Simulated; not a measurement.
# Lattice dynamics of TePtSe monolayer, Janus

Task: relax TePtSe monolayer, Janus, then find its harmonic phonons.

Main program and level: unnamed code; DFT PBEsol, scalar-relativistic, plane waves, PAW; PAW set soft_1.

## (1) Starting point

The cell holds 3 atoms: 1 Pt, 1 Se and 1 Te. Its edges and angles: a = 3.650 Å, b = 3.650 Å, c = 20.000 Å, α = 90.0°, β = 90.0°, γ = 120.0°. It derives from TePtSe. Vacuum lies along c.

## (2) Coarse relaxation

A rough relaxation comes first, because large forces or stress need no tight tolerances yet.

The program solves this slab on a cell height of its own, 30.0 Å, in place of the one typed.

Contents of input.yaml:

```yaml
crystal:
  lattice:
    - [3.65, 0.0, 0.0]
    - [-1.825, 3.16099, 0.0]
    - [0.0, 0.0, 20.0]
  atoms:
    - { symbol: Pt, position: [0.0, 0.0, 0.5] }
    - { symbol: Se, position: [0.333333, 0.666667, 0.575] }
    - { symbol: Te, position: [0.666667, 0.333333, 0.42] }
  periodic: [true, true, false]
kpoints:
  mp_grid: { grid: [6, 6, 1] }
hamiltonian:
  xc: pbesol
  pseudopotentials: { kind: paw, paw: { folder: soft_1 }, xc_functional: pbe }
scf:
  occupations: { method: gaussian, width: 0.1 }
output:
  forces: true
  stress: true
  eigenvalues: true
relax:
  adjacent_minimum: "off"
  f_tol: 0.05
  max_steps: 80
  cell: { stress_2d_tol: 0.02 }
```

Command:

```sh
$ dft run input.yaml --threads 4 --pin off --max-ram 16384MiB --backend cpu --events-out ev --progress --plain --runs-dir out
```

Numbers of over 12 decimals in the logs are rounded to 6 here.

The program printed:

```text
[...]
F+E_penalty+E_count = -24712.13943234 eV   max|allowed force component| = 9.849e-3 eV/Å   (the final SCF, on the basis selected at the relaxed cell)
  cell:  # Å, volume = 383.9628 Å³
    - [3.844312, 0, 0]
    - [-1.922156, 3.329272, 0]
    - [0, 0, 30.0]
  atoms:
    - { symbol: Pt, position: [0, 0, 0.333603] }
    - { symbol: Se, position: [0.333333, 0.666667, 0.375930] }
    - { symbol: Te, position: [0.666667, 0.333333, 0.287134] }
[key lines of the parts left out:]
SCF converged after 10 iterations
Free energy (F): -24712.139432 eV
Fermi energy:    -4.746231 eV
P = ½ c Tr σ = -0.0005 N/m
```

Run time: 16 s. Hardware: 4 threads of Arm Neoverse V2, shared host; peak memory 0.69 GiB; 61 s of CPU time.

Step by step:

```
step  energy less that of the first step (eV)  largest force component (eV/Å)  volume (Å³)
   1                                   0.0000                          1.2748       346.13
   2                                  -0.1682                          0.6970       356.28
   3                                  -0.2879                          0.1080       374.82
   4                                  -0.2978                          0.0485       383.35
   5                                  -0.2979                          0.0098       383.96
  6*                                  -0.2998                          0.0098       383.96
```

Relaxation steps marked * repeat the geometry before them on a plane-wave basis chosen anew for their cell, so energy and pressure can jump there.

Forces are held to the 6 operations that the run works with; a distortion that breaks them can't arise in this run.

```
cell as run  before  after  change
      a (Å)   3.650  3.844  +5.3 %
      b (Å)   3.650  3.844  +5.3 %
```

The atoms that moved most (Å, along periodic axes as changes of fractional coordinates times the final cell, across vacuum about the mean position):

```
atom     dx     dy      dz  length
 Se2  0.000  0.000  -0.222   0.222
 Te3  0.000  0.000   0.214   0.214
 Pt1  0.000  0.000   0.008   0.008
```

The relaxed structure:

```
Pt Se Te
1.0
     3.84431    0.00000    0.00000
    -1.92216    3.32927    0.00000
     0.00000    0.00000   30.00000
Pt Se Te
1 1 1
Cartesian
  0.0000 0.0000 10.0081
  0.0000 2.2195 11.2779
  1.9222 1.1098 8.6140
```

A gap read on the k-mesh alone can miss the band edges.

This step gave:

* gap on the k-mesh: 1.037 eV
* direct gap on mesh: 1.479 eV
* area per atom: 4.266 Å²

The relaxation ends with a largest force component of 0.0098 eV/Å.

## (3) Bringing the structure to rest

Harmonic phonons are second derivatives at a point where the forces vanish, and they are wanted at zero stress, so atoms and cell are relaxed first.

input.yaml, the sections that differ from step 2:

```yaml
crystal:
  lattice:
    - [3.844312167, 0.0, 0.0]
    - [-1.9221560835, 3.3292719967, 0.0]
    - [0.0, 0.0, 30.0]
  atoms:
    - { symbol: Pt, position: [0.0, 0.0, 0.3336032585] }
    - { symbol: Se, position: [0.3333333333, 0.6666666667, 0.3759298415] }
    - { symbol: Te, position: [0.6666666667, 0.3333333333, 0.2871335667] }
  periodic: [true, true, false]
kpoints:
  mp_grid: { grid: [9, 9, 1] }
scf:
  occupations: { method: gaussian, width: 0.02 }
relax:
  adjacent_minimum: "off"
  f_tol: 0.005
  max_steps: 80
  cell: { stress_2d_tol: 0.02 }
# hamiltonian, output: as in step 2
```

The program printed:

```text
[...]
Crystal: 3 atoms, lattice volume = 383.963 Å³
Basis set: ecut = 420 eV, 7493 PW (Γ), exchange–correlation on 54×54×432 points (8 copies of the dense FFT grid, shifted against one another)
Bands: 30, of which v1, the nominal top of the filled ones, is band 25 counted from 1 (24 counted from 0)
Symmetry: 6 space group operations
[...]
k-points: 12 of 81 (time reversal used)
[...]
° read free of the cell's end (the report's vacuum.weakly_bound_levels)
--- Relaxed structure (4 steps of the walk, 3 accepted, 1 SCFs on fresh bases) ---
[...]
cell:  # Å, volume = 383.2468 Å³
    - [3.840726, 0.0, 0.0]
    - [-1.920363, 3.326166, 0.0]
    - [0.0, 0.0, 30.0]
  atoms:
    - { symbol: Pt, position: [0.0, 0.0, 0.333606] }
    - { symbol: Se, position: [0.333333, 0.666667, 0.376049] }
    - { symbol: Te, position: [0.666667, 0.333333, 0.287012] }
[key lines of the parts left out:]
SCF converged after 8 iterations
Free energy (F): -24712.143150 eV
Fermi energy:    -4.730393 eV
P = ½ c Tr σ = -0.0083 N/m
```

Wall time 22 s (4 threads); peak memory 0.75 GiB.

Little changed from the start: no atom moved by 0.005 Å and no cell edge by 0.1 %.

This step gave:

| Quantity | Value |
| --- | --- |
| gap on the k-mesh | 1.023 eV |
| direct gap on mesh | 1.231 eV |
| area per atom | 4.258 Å² |

## (4) Tight relaxation

Phonons need a cell at rest on their own settings, so the relaxation is repeated with tight tolerances on forces and stress, using the mesh and the filling of the phonon run that follows.

Contents of input.yaml:

```yaml
crystal:
  lattice:
    - [3.8407261795, 0.0, 0.0]
    - [-1.9203630897, 3.3261664404, 0.0]
    - [0.0, 0.0, 30.0]
  atoms:
    - { symbol: Pt, position: [0.0, 0.0, 0.3336055545] }
    - { symbol: Se, position: [0.3333333333, 0.6666666667, 0.3760494034] }
    - { symbol: Te, position: [0.6666666667, 0.3333333333, 0.2870117089] }
  periodic: [true, true, false]
kpoints:
  mp_grid: { grid: [9, 9, 1] }
hamiltonian:
  xc: pbesol
  pseudopotentials: { kind: paw, paw: { folder: soft_1 }, xc_functional: pbe }
scf:
  occupations: { method: fixed }
output:
  forces: true
  stress: true
  eigenvalues: true
  write_density: true
  write_potential: true
  elf: true
  volumetric_format: npy
relax:
  adjacent_minimum: "off"
  f_tol: 0.001
  max_steps: 60
  cell: { stress_2d_tol: 0.002 }
```

The program printed:

```text
[...]
Crystal: 3 atoms, lattice volume = 383.247 Å³
Basis set: ecut = 420 eV, 7493 PW (Γ), exchange–correlation on 54×54×432 points (8 copies of the dense FFT grid, shifted against one another)
Bands: 30, of which v1, the nominal top of the filled ones, is band 25 counted from 1 (24 counted from 0)
Symmetry: 6 space group operations
[...]
k-points: 12 of 81 (time reversal used)
[...]
° read free of the cell's end (the report's vacuum.weakly_bound_levels)
--- Relaxed structure (3 steps of the walk, 2 accepted, 1 SCFs on fresh bases) ---
[...]
cell:  # Å, volume = 383.2187 Å³
    - [3.840585, -2.8866497553054082e-11, 0]
    - [-1.920293, 3.326044, 0]
    - [0, 0, 30.0]
  atoms:
    - { symbol: Pt, position: [0, 0, 0.333607] }
    - { symbol: Se, position: [0.333333, 0.666667, 0.376047] }
    - { symbol: Te, position: [0.666667, 0.333333, 0.287013] }
[key lines of the parts left out:]
SCF converged after 10 iterations
Free energy (F): -24712.143151 eV
Fermi energy:    -5.241826 eV
P = ½ c Tr σ = -0.0011 N/m
```

Wall time 21 s (4 threads); peak memory 0.74 GiB; 79 s of CPU time.

Little changed from the start: no atom moved by 0.005 Å and no cell edge by 0.1 %.

ELF in the ac plane at fractional y = 0.000, with atoms of Pt within 0.2 Å of it. It is the smooth field of the valence electrons, not physical close to the nuclei.

Ten even steps from '_' (0.00) to '@' (0.64), each cell a mean:
```
____________________________
____________________________
____________________________
____________________________
____________________________
____________________________
____________________________
____________________________
____________________________
____________________________
____________________________
____________________________
____________________________
________..--====--::..______
::::::--**%%@@@@@@##++--::::
%%##**++++++++++++++++++##%%
####**++******++****++++**##
....::==##@@@@@@@@%%**--::..
______..::==++**++--..______
____________________________
____________________________
____________________________
____________________________
____________________________
```
Columns run along a (3.8 Å), rows up along c (30.0 Å). Atoms in or near the plane, at fractional coordinates: Pt at (0.00, 0.33).

Valence density in the ac plane at fractional y = 0.000, with atoms of Pt within 0.2 Å of it. It is the smooth field of the valence electrons, not physical close to the nuclei.

Values in units of 1e0 e/Å³, 24 rows by 14 columns, each cell a mean:
```
0.0 0.0 0.0 0.0 0.0 0.0 0.0 0.0 0.0 0.0 0.0 0.0 0.0 0.0
0.0 0.0 0.0 0.0 0.0 0.0 0.0 0.0 0.0 0.0 0.0 0.0 0.0 0.0
0.0 0.0 0.0 0.0 0.0 0.0 0.0 0.0 0.0 0.0 0.0 0.0 0.0 0.0
0.0 0.0 0.0 0.0 0.0 0.0 0.0 0.0 0.0 0.0 0.0 0.0 0.0 0.0
0.0 0.0 0.0 0.0 0.0 0.0 0.0 0.0 0.0 0.0 0.0 0.0 0.0 0.0
0.0 0.0 0.0 0.0 0.0 0.0 0.0 0.0 0.0 0.0 0.0 0.0 0.0 0.0
0.0 0.0 0.0 0.0 0.0 0.0 0.0 0.0 0.0 0.0 0.0 0.0 0.0 0.0
0.0 0.0 0.0 0.0 0.0 0.0 0.0 0.0 0.0 0.0 0.0 0.0 0.0 0.0
0.0 0.0 0.0 0.0 0.0 0.0 0.0 0.0 0.0 0.0 0.0 0.0 0.0 0.0
0.0 0.0 0.0 0.0 0.0 0.0 0.0 0.0 0.0 0.0 0.0 0.0 0.0 0.0
0.0 0.0 0.0 0.0 0.0 0.0 0.0 0.0 0.0 0.0 0.0 0.0 0.0 0.0
0.0 0.0 0.0 0.0 0.0 0.0 0.0 0.0 0.0 0.0 0.0 0.0 0.0 0.0
0.0 0.0 0.0 0.0 0.0 0.0 0.0 0.0 0.0 0.0 0.0 0.0 0.0 0.0
0.0 0.0 0.0 0.0 0.0 0.0 0.0 0.0 0.0 0.0 0.0 0.0 0.0 0.0
0.1 0.1 0.1 0.1 0.1 0.2 0.2 0.2 0.2 0.2 0.1 0.1 0.1 0.1
6.4 5.1 2.7 1.0 0.4 0.3 0.2 0.2 0.2 0.3 0.5 1.3 3.5 5.6
4.4 3.5 1.8 0.7 0.4 0.3 0.3 0.3 0.3 0.3 0.4 1.0 2.4 3.8
0.1 0.1 0.1 0.1 0.1 0.2 0.2 0.3 0.2 0.2 0.1 0.1 0.1 0.1
0.0 0.0 0.0 0.0 0.0 0.0 0.0 0.0 0.0 0.0 0.0 0.0 0.0 0.0
0.0 0.0 0.0 0.0 0.0 0.0 0.0 0.0 0.0 0.0 0.0 0.0 0.0 0.0
0.0 0.0 0.0 0.0 0.0 0.0 0.0 0.0 0.0 0.0 0.0 0.0 0.0 0.0
0.0 0.0 0.0 0.0 0.0 0.0 0.0 0.0 0.0 0.0 0.0 0.0 0.0 0.0
0.0 0.0 0.0 0.0 0.0 0.0 0.0 0.0 0.0 0.0 0.0 0.0 0.0 0.0
0.0 0.0 0.0 0.0 0.0 0.0 0.0 0.0 0.0 0.0 0.0 0.0 0.0 0.0
```
Columns run along a (3.8 Å), rows up along c (30.0 Å). Atoms in or near the plane, at fractional coordinates: Pt at (0.00, 0.33).

Electrostatic potential energy in the ac plane at fractional y = 0.000, with atoms of Pt within 0.2 Å of it. With pseudopotentials it is smooth inside the atoms' cores, unlike the true potential.

Ten even steps from '0' (-14 eV) to '9' (0 eV), each cell a mean:
```
99999999999999
99999999999999
99999999999999
99999999999999
99999999999999
99999999999999
99999999999999
99999999999999
99999999999999
99999999999999
99999999999999
99999999999999
99999999999999
99999999999999
88888766678888
00014666663100
01124544454211
88876543457888
99999999999999
99999999999999
99999999999999
99999999999999
99999999999999
99999999999999
```
Columns run along a (3.8 Å; values clipped at the 3rd and 97th percentile), rows up along c (30.0 Å). Atoms in or near the plane, at fractional coordinates: Pt at (0.00, 0.33).

The largest force component left is 0.17 meV/Å, within the tolerances set.

## (5) Zone-centre response

The zone centre comes first: it holds the modes that light can see, as far as symmetry allows. The response to a homogeneous field gives the Born charges and the dielectric tensor, and its change with displacement the Raman tensors.

input.yaml, the sections that differ from step 4:

```yaml
crystal:
  lattice:
    - [3.840585019, 0.0, 0.0]
    - [-1.9202925095, 3.3260441919, 0.0]
    - [0.0, 0.0, 30.0]
  atoms:
    - { symbol: Pt, position: [0.0, 0.0, 0.3336073096] }
    - { symbol: Se, position: [0.3333333333, 0.6666666667, 0.3760466578] }
    - { symbol: Te, position: [0.6666666667, 0.3333333333, 0.2870126994] }
  periodic: [true, true, false]
output:
  eigenvalues: true
phonons:
  method: dfpt
  dielectric: true
  raman: true
# kpoints, hamiltonian, scf: as in step 4
# relax: removed
```

The program printed:

```text
Warning: phonons.dielectric: true without phonons.rigid_motions: the static dielectric tensor ε⁰ will be withheld (ε∞, Z* and the rows of modes are given); for a crystal or a slab, whose only rigid motions are the translations, set phonons.rigid_motions: translations
[...]
Crystal: 3 atoms, lattice volume = 383.219 Å³
Basis set: ecut = 420 eV, 7493 PW (Γ), exchange–correlation on 54×54×432 points (8 copies of the dense FFT grid, shifted against one another)
Bands: 30, of which v1, the nominal top of the filled ones, is band 25 counted from 1 (24 counted from 0)
Symmetry: 6 space group operations
k-points: 25 of 81 (irreducible under 2 space group operations, time reversal used)
[...]
SCF iter   1: F=—  HF=-24712.899619 eV  |F-HF|=—  |Δ(HF+E_count)|=         —  Δρ=2.93e-2  dr2=3.84e0  ethr=3.10e-3  ⟨swp⟩=7.2  Hψ=3380  notcnv=0  defer=75
[...]
SCF iter  13: F=-24712.143151 eV  HF=-24712.143151 eV  |F-HF|=3.06e-10  |Δ(HF+E_count)|=  3.71e-10  Δρ=1.01e-7  dr2=8.39e-11  ethr=1.00e-12  ⟨swp⟩=29.2  Hψ=9018  notcnv=0
SCF 1 converged in 13 iterations: F = -24712.143151 eV  dr2 = 8.39e-11
[...]
NSCF: frozen V_eff on 2 k-points
DFPT response loops at Γ: preconditioner auto → none (the input reference at scf.mixing.eps_inf says where Resta's filter doesn't serve); β = 0.50; Broyden in place of MSR1
── the response to a field inside a basis, on 16×16×2 k-points: an SCF that follows is theirs, and a resumed run solves both again ──
Bands: 26, of which v1, the nominal top of the filled ones, is band 25 counted from 1 (24 counted from 0)
k-points: 136
[...]
Eigensolver: Dense (136 Hₖ)
SCF iter   1: F=—  HF=-24712.123485 eV  |F-HF|=—  |Δ(HF+E_count)|=         —  Δρ=9.22e-5  dr2=1.20e-5  ethr=1.00e-1
[...]
SCF iter   8: F=-24712.123490 eV  HF=-24712.123490 eV  |F-HF|=2.22e-10  |Δ(HF+E_count)|=   2.08e-9  Δρ=8.31e-8  dr2=4.30e-11  ethr=1.00e-12
SCF 1 converged in 8 iterations: F = -24712.123490 eV  dr2 = 4.30e-11
[...]
SCF converged after 13 iterations
Free energy (F): -24712.143151 eV
[...]
Internal energy: -24712.143151 eV  (E = F + TS)
E sigma→0 (E₀):  -24712.143151 eV
Fermi energy:    -5.241833 eV
[...]
--- Band table (eV; the first three rows and the last of 25) ---
  k-point 0: bands = [... 21 lower, -6.9554, -5.8385, -5.2418, -5.2418, -2.4352, -2.4352, -1.3510 (-1.3512°), -0.3728, ... 1 higher]
  k-point 1: bands = [... 21 lower, -7.2189, -5.7494, -5.4349, -5.3085, -3.3210, -2.6467, -0.9480 (-0.9486°), -0.0478, ... 1 higher]
  k-point 2: bands = [... 21 lower, -7.7127, -6.0674, -5.6647, -5.4477, -4.2163, -2.8789, -0.3560 (-0.3563°), -0.2672, ... 1 higher]
  k-point 24: bands = [... 21 lower, -7.8993, -7.1160, -6.8988, -5.7452, -4.1664, -3.3178, -0.0285 (-0.0285°), 0.7483, ... 1 higher]
  ° read free of the cell's end (the report's vacuum.weakly_bound_levels)
--- Phonons (Γ-DFPT): 6 representative perturbations + reference, on 25 of 81 k-points (Σ response iterations 27) ---
  k mesh reduced under 2 symmetry operations, with k and −k counted as one. Each operation leaves every solved perturbation unchanged. A smaller set is not considered because the run solves the response to a homogeneous field
  ASR residual: 3.607e-4 → 0.000e0 eV/Å²; symmetrization residual: 3.973e-5 eV/Å²
  ASR residual per site (eV/Å²): 3.61e-4 2.72e-5 1.31e-4
  Γ frequencies (cm⁻¹): 0.00 0.00 0.00 151.59 151.59 173.50 198.49 198.49 209.41
  ε∞ (high-frequency dielectric tensor):
        5.110135     0.000000     0.000000
        0.000000     5.110135    -0.000000
        0.000000    -0.000000     1.172655
  α∞ (the layer's polarisability for a field applied outside it; Å, Gaussian; ε∞ is over the cell's 30.000 Å):
        9.812225     0.000000     0.000000
        0.000000     9.812225    -0.000000
        0.000000    -0.000000     0.412184
  ε⁰ (static dielectric tensor): not given — the deck does not say what the cell's rigid motions are, and on a molecule in a box or a wire the rigid rotations would enter the sum over the modes at Γ. For a crystal or a slab, whose only rigid motions are the translations, set phonons.rigid_motions: translations.
  Born effective charges Z* (e; rows j = field, columns β = displacement):
    site 0:
         1.80562    0.00000   -0.00000
        -0.00000    1.80562   -0.00000
         0.00000   -0.00000   -0.04396
    site 1:
        -1.69839   -0.00000    0.00000
         0.00000   -1.69839    0.00000
         0.00000    0.00000    0.01177
    site 2:
        -0.10723   -0.00000   -0.00000
        -0.00000   -0.10723    0.00000
         0.00000    0.00000    0.03219
  Z* charge neutrality: 1.297e-3 e pre-enforcement
  solved inside a basis spanned on kpoints, on 16×16×2 k-points transformed towards the longest dipole: ε∞ is read to err by 2.1e-2, Z* by 2.0e-2 e (field_mesh: kpoints solves on kpoints); Z* is corrected for what the basis lacks
  Raman tensors (in the event stream and the table raman_tensors.tsv): an entry may err by 2.0e1 Å², one of the second-order susceptibility by 1.0e1 pm/V (basis, points and sum rule); their sum over the sites missed zero by 1.763e-3 Å² ahead of its enforcement
  optical modes at Γ without the LO–TO term, one row a degenerate level:
      ω (cm⁻¹)  modes    IR ((D/Å)²/amu)  static Raman (Å⁴/amu)  depolarisation
        151.59      2             0.5209              2704.5705           0.750
        173.50      1             0.0002                97.4192           0.104
        198.49      2             1.9397                 3.0584           0.750
        209.41      1             0.0003              2997.8769           0.127
```

Run time: 19 min. Hardware: 4 threads; peak memory 4.4 GiB; 74 min of CPU time.

Numbers from this step:

| Item | Value |
| --- | --- |
| sum-rule residual before enforcement | 3.61e-4 eV/Å² |
| miss of the charge sum rule | 0.001297 e |
| estimated error of the dielectric tensor | 0.02130 |
| estimated error of the Born charges | 0.02005 e |
| point group | 3m |
| highest optical mode at the zone centre (no LO-TO term) | 209.4 cm⁻¹ |
| lowest optical zone-centre mode | 151.6 cm⁻¹ |
| largest Born charge (third of the trace) | 1.189 e |

Without the LO-TO term. Patterns of degenerate modes are one choice out of their space. Modes at Γ, with each element's share of the kinetic energy:

```
mode  frequency (cm⁻¹)  symmetry  Pt %  Se %  Te %
   1               0.0  acoustic    49    20    32
   2               0.0  acoustic    49    20    32
   3               0.0  acoustic    49    20    32
   4             151.6         E     2    47    51
   5             151.6         E     2    47    51
   6             173.5        A1    10    26    64
   7             198.5         E    49    33    17
   8             198.5         E    49    33    17
   9             209.4        A1    41    54     5
```

Displacements in mode 4 (151.6 cm⁻¹), the largest set to 1:
```
Pt1  0.00 -0.13  0.00
Se2  0.00 -1.00  0.00
Te3  0.00  0.82  0.00
```

Displacements in mode 8 (198.5 cm⁻¹), the largest set to 1:
```
Pt1  0.00  0.78  0.00
Se2  0.00 -1.00  0.00
Te3  0.00 -0.57  0.00
```

High-frequency dielectric tensor, averaged over the cell of height 30.0 Å or as lengthened by the program, vacuum included. Tensor:

```
      x     y      z
x  5.11     0      0
y     0  5.11      0
z     0     0  1.173
```

Born charge (rows field, columns displacement) (e), principal values of the symmetric part by kind of site:

```
atom  atoms with these values    low  middle  high   mean
 Pt1                        1  -0.04    1.81  1.81   1.19
 Se2                        1  -1.70   -1.70  0.01  -1.13
 Te3                        1  -0.11   -0.11  0.03  -0.06
```

In full for Pt1:

```
 1.81  0.00  0.00
 0.00  1.81  0.00
 0.00  0.00 -0.04
```

Transverse modes. Lines of the infrared spectrum (strongest = 100):

```
position (cm⁻¹)  label  relative intensity
            152      E                  27
            174     A1                 0.0
            198      E                 100
            209     A1                 0.0
```

Activity x (w_L - w)^4 (n + 1)/w, 532 nm, 300 K; the tensors are static ones, while 532 nm light lies above the computed direct gap, where resonance would change the heights. Raman lines, with heights relative to the strongest:

```
position (cm⁻¹)  label  relative intensity
            152      E                 100
            174     A1                 2.9
            198      E                 0.1
            209     A1                  65
```

Before it was imposed, the acoustic sum rule was missed by 3.6e-4 eV/Å² and the charge sum rule by 0.0013 e. Small misses are needed for a sound result but don't prove that mesh and cutoff are converged. The lowest optical mode is real, 152 cm⁻¹.

(Continued in part 2 of 2.)

[Logs are printed without paths, hosts, clocks, repeated set-up lines and the standing remarks that a program may print on its own settings, such as how far it seeks lower states.]

[Hosts, paths, dates, database ids (printed as entryN), source tags and the programs' standing remarks are cut or masked in the printed files.]
